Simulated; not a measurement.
# Calculated records

```json
{"subject": "Ca2MgSn2: relaxing a made-up structure", "lattice_ang": [[-2.3134, 3.2526, 4.6554], [2.3134, -3.2526, 4.6554], [2.3134, 3.2526, -4.6554]], "atoms": [["Sn", 0.2722, 0.5, 0.7722], ["Sn", 0.7278, 0.5, 0.2278], ["Ca", 0.3, 0.8, 0.5], ["Ca", 0.7, 0.2, 0.5], ["Mg", 1.0, 1.0, 0.0]], "method": "DFT, PBEsol, plane-wave PAW, files of the set soft_1, scalar-relativistic, no spin, cell and ions relaxed at zero pressure; PAW set soft_1 (and 1 further level or step)", "program": "unnamed code", "settings_of_one_run": "cutoff 420 eV, 7×7×7 k-mesh, Fermi-Dirac occupations, smearing width 0.05 eV, PAW set soft 1", "cost": "2 runs, 23 s in all on 4 threads of AMD EPYC 7B13 (Zen 3), shared host (the runs of this entry)", "notes": "Bands cross the Fermi level, so it is a metal or semimetal at this level.", "results": {"space_group_relaxed": "Immm", "conventional_cell": "a = 4.627, b = 6.505, c = 9.311 Å; α = 90.0°, β = 90.0°, γ = 90.0°", "volume_per_atom": "28.02 Å³ (guess 26.43)"}}
```

[Logs are printed without paths, hosts, clocks, repeated set-up lines and the standing remarks that a program may print on its own settings, such as how far it seeks lower states.]

[Hosts, paths, dates, database ids (printed as entryN), source tags and the programs' standing remarks are cut or masked in the printed files.]
